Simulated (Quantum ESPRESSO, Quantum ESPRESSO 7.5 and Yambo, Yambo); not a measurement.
## AlN (honeycomb monolayer): G0W0 on several meshes in Yambo

How does the mesh move the gap of AlN (honeycomb monolayer)?

Calculated with Quantum ESPRESSO 7.5 and Yambo 5.3.0; PBE and many-body steps on it, plane waves.

## (1) The structure

The cell holds 2 atoms: 1 Al and 1 N. Its edges and angles: a = 3.127 Å, b = 3.127 Å, c = 14.000 Å, α = 90.0°, β = 90.0°, γ = 120.0°. Vacuum lies along c.

The structure was relaxed with PBE. The runs that relaxed it are not among those shown.

## (2) Empty states on the mesh, 9×9×1 mesh, 314 bands

This step: Quantum ESPRESSO 7.5; DFT, PBE, plane waves, norm-conserving pseudopotentials.

The sums over transitions need many empty states on a uniform mesh; this step solves for them.

Input file pw.in:

```
&control
  calculation = 'nscf'
  prefix = 'x'
  outdir = 'o'
  pseudo_dir = 'pseudo'
/
&system
  ibrav = 0
  nat = 2
  ntyp = 2
  ecutwfc = 72.0
  nbnd = 314
  force_symmorphic = .true.
/
&electrons
  conv_thr = 1e-9
  electron_maxstep = 80
  diago_full_acc = .true.
  diago_thr_init = 5e-6
/
ATOMIC_SPECIES
  Al 26.982 Al.upf
  N 14.007 N.upf
CELL_PARAMETERS angstrom
  3.1273653007 -0.0000000002 0.0000000000
  -1.5636826502 2.7083777974 0.0000000000
  0.0000000000 0.0000000000 14.0000000000
ATOMIC_POSITIONS crystal
  Al 0.3333333333 0.6666666667 0.5000000000
  N 0.6666666667 0.3333333333 0.5000000000
K_POINTS automatic
  9 9 1 0 0 0
```

Run with:

```bash
OMP_NUM_THREADS=1 mpirun -n 4 pw.x -nk 4 -in pw.in > pw.out
```

The program printed:

```text
Program PWSCF v.7.5 starts

     This program is part of the open-source Quantum ESPRESSO suite
     for quantum simulation of materials; please cite
         "P. Giannozzi et al., J. Phys.:Condens. Matter 21 395502 (2009);
         "P. Giannozzi et al., J. Phys.:Condens. Matter 29 465901 (2017);
         "P. Giannozzi et al., J. Chem. Phys. 152 154105 (2020);
     in publications or presentations arising from this work. More details at

     Atomic positions and unit cell read from directory:
     o/x.save/

     Message from routine setup:
[...]
k = 0.0000 0.2566 0.0000 (  8226 PWs)   bands (ev):

[...]
36.7655  37.2531  37.4331  37.8505  38.2207  38.3669  40.0332  40.9210
     [... 28 further rows ...]
   104.5462 104.8411 104.8783 105.0926 105.8637 106.1681 106.2259 106.8662
   106.9141 107.5954

          k = 0.0000 0.3849 0.0000 (  8248 PWs)   bands (ev):

     [... further k-points ...]

     highest occupied, lowest unoccupied level (ev):    -3.1324   -0.2263

     XML data file, pseudopotentials, collected wavefunctions

=------------------------------------------------------------------------------=
   JOB DONE.
=------------------------------------------------------------------------------=
```

It took 99 s on 4 MPI ranks of Arm Neoverse V1, shared host; peak memory 1.1 GiB; 6.6 min of CPU time.

Numbers from this step:

* gap: 2.906 eV
* k of the valence top: 0.3333, 0.3333, 0
* k of the conduction bottom: 0, 0, 0
* least direct gap: 3.616 eV
* k points computed: 12
* lowest point of the top converged band, above the valence top: 108.4977 eV

On this mesh the gap is 2.906 eV.

The density comes from a self-consistent run that is not shown.

## (3) Conversion and set-up

This step: Yambo 5.3.0; conversion and set-up on PBE, plane waves, norm-conserving pseudopotentials.

The states are converted to the many-body program's format and the q mesh is built.

Run with:

```bash
(cd o/x.save; p2y > p2y.log; mv SAVE ../..); yambo > setup.log
```

The program printed:

```text
 Yambo, version 5.3.0

 [02] CORE Variables Setup
 =========================

  [02.01] Unit cells
  ==================

  Cell kind             :  HCP
  Atoms in the cell     :  Al  N
  number of Al atoms    :  1
  number of N  atoms    :  1

  List of atomic masses
  Mass of Al    :  26.98200
  Mass of N     :  14.00700

  List of atomic coordinates    : [cc]
  Al1       : -0.10652E-09   3.4121       13.228      order 1
  N1       :   2.95493   1.70603  13.22808  order 2

  Alat factors          :   5.90986   5.11809  26.45617 [a.u.]
  Direct lattice volume :  800.2257 [a.u.]
[...]
K/Q-points units:
 rlu = crystal or reduced units; cc = cartesian coordinates; iku = interal k-units

 Q [ 1]         [rlu]:  0.000000  0.000000  0.000000
 Q [ 2]         [rlu]:  0.63752E-17  0.11111       0.0000
 Q [ 3]         [rlu]:  0.12750E-16  0.22222       0.0000
[...]
Q [ 8]         [rlu]:  0.111111  0.333333  0.000000
 Q [ 9]         [rlu]:  0.111111  0.444444  0.000000
 Q [10]         [rlu]:  0.222222  0.222222  0.000000
 Q [11]         [rlu]:  0.222222  0.333333  0.000000
 Q [12]         [rlu]:  0.333333  0.333333  0.000000

  [03.01] X indexes
  =================

   [03.01.01] Sigma indexes
   ========================

 [06] Game Over & Game summary
```

Hardware: 1 MPI rank.

## (4) 9×9×1

G0W0 replaces the xc potential by the self-energy, built once from these orbitals. Only a window of levels is corrected, while the sums run over the empty bands that the input names.

This step: G0W0 on PBE, plane waves, norm-conserving pseudopotentials.

Input file gw2.in:

```
HF_and_locXC
gw0
dyson
ppa
em1d
rim_cut
rim_w
RandQpts= 3000000
RandGvec= 100 RL
CUTGeo= "slab z"
RandGvecW= 9 RL
EXXRLvcs= 72 Ry
VXCRLvcs= 288 Ry
Chimod= "HARTREE"
% BndsRnXp
 1 | 148 |
%
NGsBlkXp= 13 Ry
% LongDrXp
 1 | 1 | 0 |
%
% GbndRnge
 1 | 148 |
%
DysSolver= "n"
ExtendOut
PPAPntXp= 27.21138 eV
% QPkrange
 12 | 12 | 3 | 6 |
 1 | 1 | 3 | 6 |
%
```

Run with:

```bash
OMP_NUM_THREADS=1 mpirun -n 4 yambo -F gw2.in -J gw2 -C gw2 > gw2.log
```

The program printed:

```text
 Yambo, version 5.3.0

 [02] CORE Variables Setup
 =========================

  [... cell, symmetries and grids as in the set-up ...]

  [02.05] Energies & Occupations
  ==============================

  [X] === General ===
  [X] Electronic Temperature                        :  0.000000  0.000000 [eV K]
  [X] Bosonic    Temperature                        :  0.000000  0.000000 [eV K]
  [X] Finite Temperature mode                       : no
  [X] El. density                                   :  0.67464E+23 [cm-3]
  [X] Fermi Level                                   : -3.132387 [eV]

  [X] === Gaps and Widths ===
  [X] Conduction Band Min                           :  2.906104 [eV]
  [X] Valence Band Max                              :  0.000000 [eV]
  [X] Filled Bands                                  :   4
  [X] Empty Bands                                   :    5  314
  [X] Direct Gap                                    :  3.616069 [eV]
  [X] Direct Gap localized at k                     :  1
  [X] Indirect Gap                                  :  2.906104 [eV]
  [X] Indirect Gap between kpts                     :  12   1
  [X] Last valence band width                       :  1.189183 [eV]
  [X] 1st conduction band width                     :  3.103940 [eV]

 [03] Transferred momenta grid and indexing
 ==========================================

 IBZ Q-points                                      :  12
 BZ  Q-points                                      :   81

 K/Q-points units:
 rlu = crystal or reduced units; cc = cartesian coordinates; iku = interal k-units

 Q [ 1]         [rlu]:  0.000000  0.000000  0.000000
 Q [ 2]         [rlu]:  0.63752E-17  0.11111       0.0000
 Q [ 3]         [rlu]:  0.12750E-16  0.22222       0.0000
 Q [ 4]         [rlu]:  0.19126E-16  0.33333       0.0000
 Q [ 5]         [rlu]:  0.25501E-16  0.44444       0.0000
 Q [ 6]         [rlu]:  0.111111  0.111111  0.000000
 Q [ 7]         [rlu]:  0.111111  0.222222  0.000000
 Q [ 8]         [rlu]:  0.111111  0.333333  0.000000
 Q [ 9]         [rlu]:  0.111111  0.444444  0.000000
 Q [10]         [rlu]:  0.222222  0.222222  0.000000
 Q [11]         [rlu]:  0.222222  0.333333  0.000000
 Q [12]         [rlu]:  0.333333  0.333333  0.000000

 [04] Coloumb potential Random Integration (RIM)
 ===============================================

 Performing RIM of v_slab

  [04.01] RIM initialization
  ==========================

  * Diagonal components only detected *

  8 x (sBL volume)        :  0.030615 [a.u.]
  sBZ random points       :  3000000
  Points outside the sBZ  :  24000829
  RL volume               :  0.309975 [a.u.]
  Integrated volume       :  0.309965 [a.u.]

  [04.02] RIM integrals
  =====================

  Gamma point sphere radius             :  0.032028 [a.u.]
  Points outside the sphere             :  2398884
  [Int_sBZ(q=0) 1/q^2]*(Vol_sBZ)^(-1/3) =:  7.268444
                                 should be <:  7.795600

  Summary of Coulomb integrals for non-metallic bands |Q|[au] RIM/Bare

  Q [1] 0.100000E-4 0.932378 * Q [2] 0.136405 0.909056
  Q [6] 0.236260 0.992058 * Q [3] 0.272809 1.002035
  Q [7] 0.360893 1.010014 * Q [4] 0.409214 1.010368
  Q [10] 0.472520 1.009377 * Q [8] 0.491814 1.009017
  Q [5] 0.545619 1.007894 * Q [11] 0.594574 1.006869
  Q [9] 0.625085 1.006330 * Q [12] 0.708779 1.005013
  Non-periodic chartesian directions : none
  Optical renormalization            :  26.45617 [au]
  Polarizability dimension           : length

 [05] Coloumb potential CutOffslab
 =================================

 Cut directionsZ
 Slab Cutoff:Z
 Symmetry test passed : yes

 [06] Dipoles
 ============

  [06.01] Setup: observables and procedures
  =========================================

 [07] Dynamic Dielectric Matrix (PPA)
 ====================================

 [WR./gw2//ndb.pp]---------------------------------------------------------------
  Brillouin Zone Q/K grids (IBZ/BZ)                :   12   81   12   81
  RL vectors                                       :  10391 [WF]
[...]
<4|nlXC|4> = -21.16154  0.12442E-16 <4|lXC|4> = -16.86432 -0.37763E-15
 <5|nlXC|5> = -3.617377  0.37580E-18 <5|lXC|5> = -6.791517  0.46480E-25
 <6|nlXC|6> = -2.004466  0.95266E-19 <6|lXC|6> = -4.026277 -0.20985E-26

  Corrections @ K [12] :  [eV]
 <3|nlXC|3> = -19.21589  0.19336E-17 <3|lXC|3> = -13.87665  0.20283E-16
 <4|nlXC|4> = -19.02892 -0.37783E-17 <4|lXC|4> = -15.13151 -0.88508E-16
 <5|nlXC|5> = -2.617808 -0.86495E-18 <5|lXC|5> = -6.808150 -0.33043E-15
 <6|nlXC|6> = -4.391574  0.20400E-18 <6|lXC|6> = -9.321173  0.18882E-15

  [08.01] Hartree-Fock occupations report
  =======================================

  [Hartree-Fock] === General ===
  [Hartree-Fock] Electronic Temperature             :  0.000000  0.000000 [eV K]
  [Hartree-Fock] Bosonic    Temperature             :  0.000000  0.000000 [eV K]
  [Hartree-Fock] Finite Temperature mode            : no
  [Hartree-Fock] El. density                        :  0.67464E+23 [cm-3]
  [Hartree-Fock] Fermi Level                        : -3.132387 [eV]

  [Hartree-Fock] === Gaps and Widths ===
  [Hartree-Fock] Conduction Band Min                :  3.340844 [eV]
  [Hartree-Fock] Valence Band Max                   : -0.160079 [eV]
  [Hartree-Fock] Filled Bands                       :   4
  [Hartree-Fock] Empty Bands                        :    5  314
  [Hartree-Fock] Direct Gap                         :  4.148324 [eV]
  [Hartree-Fock] Direct Gap localized at k          :  2
  [Hartree-Fock] Indirect Gap                       :  3.500923 [eV]
  [Hartree-Fock] Indirect Gap between kpts          :  11   2
  [Hartree-Fock] Last valence band width            :  4.847107 [eV]
  [Hartree-Fock] 1st conduction band width          :  6.859542 [eV]

 [09] Dyson equation: Newton solver
 ==================================

  [09.01] RIM-W interpolation
  ===========================

  [WARNING] RIM-W works only for 2D semiconductors with slab cutoff
  Found compatible q grid: 2D
  q_min[ 1 ]:  0.11111      0.24760E-11   0.0000     [rlu]
   0.111111  0.055556  0.000000 [iku]
  q_min[ 2 ]:  0.63752E-17  0.11111       0.0000     [rlu]
   0.82050E-11  0.11111       0.0000     [iku]
  G-vectors :   9
  G-vectors loaded:   61
  Number of interpolated frequencies:  2

  Evaluating coefficients q = 0
  Evaluating coefficients q = 0

  [09.02] RIM-W integrals
  =======================

  8 x (sBL volume)        :  0.030615 [a.u.]
  sBZ random points       :  3000000
  Points outside the sBZ  :  24000829
  RL volume               :  0.309975 [a.u.]
  Integrated volume       :  0.309965 [a.u.]

  [09.03] RIM integrals
  =====================

  Comparison between head Wc = W - v averages: < Wc > [au] RIM-W/RIM

   < -Wc [Q = 1] > 0.971654E-2 0.559728E-5 * < -Wc [Q = 2] > 0.002891 0.002805
   < -Wc [Q = 3] > 0.650072E-3 0.641011E-3 * < -Wc [Q = 4] > 0.233556E-3 0.231173E-3
   < -Wc [Q = 5] > 0.107171E-3 0.106374E-3 * < -Wc [Q = 6] > 0.913871E-3 0.899976E-3
   < -Wc [Q = 7] > 0.325631E-3 0.322289E-3 * < -Wc [Q = 8] > 0.143920E-3 0.142887E-3
   < -Wc [Q = 9] > 0.739655E-4 0.735600E-4 * < -Wc [Q = 10] > 0.161800E-3 0.160749E-3
   < -Wc [Q = 11] > 0.868019E-4 0.864236E-4 * < -Wc [Q = 12] > 0.534351E-4 0.532941E-4

  Comparison between head Wc = W - v averages: < Wc > [au] RIM-W/RIM

   < -Wc [G = 1,G`=0] > 0.971654E-2 0.559728E-5 * < -Wc [G = 2,G`=0] >-0.853361E-3  0.00000
   < -Wc [G = 3,G`=0] >-0.853361E-3  0.00000 * < -Wc [G = 4,G`=0] > 0.488211E-4  0.00000
   < -Wc [G = 5,G`=0] > 0.488211E-4  0.00000 * < -Wc [G = 6,G`=0] >-0.257445E-4  0.00000
   < -Wc [G = 7,G`=0] >-0.257445E-4  0.00000 * < -Wc [G = 8,G`=0] > 0.214332E-6  0.00000
   < -Wc [G = 9,G`=0] > 0.214332E-6  0.00000

 [10] G0W0 (W PPA)
 =================

 [  GW  ] Bands range     :    1  148
 [GW/PPA] G damping       :  0.100000 [eV]

 QP @ state[ 1 ] K range:  1  1
 QP @ state[ 1 ] b range:   3   6
 QP @ state[ 2 ] K range:  12  12
 QP @ state[ 2 ] b range:   3   6

  Sc/G bands                                       :    1  148
  Sc/G damping                                     :  0.100000 ev
  Sc bands terminator                              : no
  Sx RL components                                 :   8177

  QP @ state[ 1 ] K range                          :  1  1
  QP @ state[ 1 ] b range                          :   3   6
  QP @ state[ 2 ] K range                          :  12  12
  QP @ state[ 2 ] b range                          :   3   6
  GF energies kind                                 : Perdew, Burke & Ernzerhof(X)+Perdew, Burke & Ernzerhof(C)
  GF WF`s kind                                     : Perdew, Burke & Ernzerhof(X)+Perdew, Burke & Ernzerhof(C)
  Xs energies kind                                 : Perdew, Burke & Ernzerhof(X)+Perdew, Burke & Ernzerhof(C)
  Xs WF`s kind                                     : Perdew, Burke & Ernzerhof(X)+Perdew, Burke & Ernzerhof(C)

 [14] Game Over & Game summary
```

This step gave:

```yaml
g0w0_gap_on_the_points_computed: 5.207 eV
starting_gap_on_the_mesh: 2.906 eV
k_of_the_valence_top: 0.3333, 0.3333, 0
k_of_the_conduction_bottom: 0, 0, 0
least_direct_g0w0_gap_on_the_computed_points: 5.820 eV
z_at_the_valence_top: 0.7869
z_at_the_conduction_bottom: 0.8654
```

The gap on the mesh goes from 2.91 eV to 5.21 eV, a correction of +2.30 eV.

## (5) Empty states on the mesh, 6×6×1 mesh, 148 bands

This step: Quantum ESPRESSO 7.5; DFT, PBE, plane waves, norm-conserving pseudopotentials.

pw.in: that of step 2 with these lines changed.

```diff
@@ -11,3 +11,3 @@
   ecutwfc = 72.0
-  nbnd = 314
+  nbnd = 148
   force_symmorphic = .true.
@@ -31,2 +31,2 @@
 K_POINTS automatic
-  9 9 1 0 0 0
+  6 6 1 0 0 0
```

Run with:

```bash
OMP_NUM_THREADS=1 mpirun -n 4 pw.x -nk 4 -in pw.in > pw.out
```

The program printed:

```text
[banner, memory and clock lines left out]
Program PWSCF v.7.5 starts

     Atomic positions and unit cell read from directory:
     o/x.save/

     Message from routine setup:
     using ibrav=0 with symmetry is DISCOURAGED, use correct ibrav instead

     G-vector sticks info

     bravais-lattice index     =            0
     lattice parameter (alat)  =       5.9099  a.u.
     unit-cell volume          =     800.2257 (a.u.)^3
     number of atoms/cell      =            2
     number of atomic types    =            2
     number of electrons       =         8.00
[...]
[... 7 further rows ...]
[...]
64.7739  64.7973  64.9771  65.3826

          k = 0.0000 0.3849 0.0000 (  8248 PWs)   bands (ev):

[...]
39.0633  39.1943  39.3600  40.2995  40.4508  40.6632  40.8514  41.4293
     [... 7 further rows ...]
    62.0420  62.3478  62.4632  62.7904  62.8783  62.9926  63.4241  63.5417
    64.2542  64.4275  64.9106  65.0705

          k =-0.0000-0.5774 0.0000 (  8278 PWs)   bands (ev):

     [... further k-points ...]

     highest occupied, lowest unoccupied level (ev):    -3.1324   -0.2263

     XML data file, pseudopotentials, collected wavefunctions
```

Elapsed: 20 s, on 4 MPI ranks; peak memory 0.62 GiB; 79 s of CPU time.

This step gave:

- gap: 2.906 eV
- k of the valence top: 0.3333, 0.3333, 0
- k of the conduction bottom: 0, 0, 0
- least direct gap: 3.616 eV
- k points computed: 7
- lowest point of the top converged band, above the valence top: 65.4668 eV

On this mesh the gap is 2.906 eV.

(Part 1 of 2 ends here.)

[Paths, hosts, dates, memory and timing lines, banners, echoed tables and standing remarks are left out of the program output.]

[Logs are printed without paths, hosts, clocks, repeated set-up lines and the standing remarks that a program may print on its own settings, such as how far it seeks lower states.]

[Runs of the session that timed out or met a known fault of the program may be left out.]

[Hosts, paths, dates, database ids (printed as entryN), source tags and the programs' standing remarks are cut or masked in the printed files.]
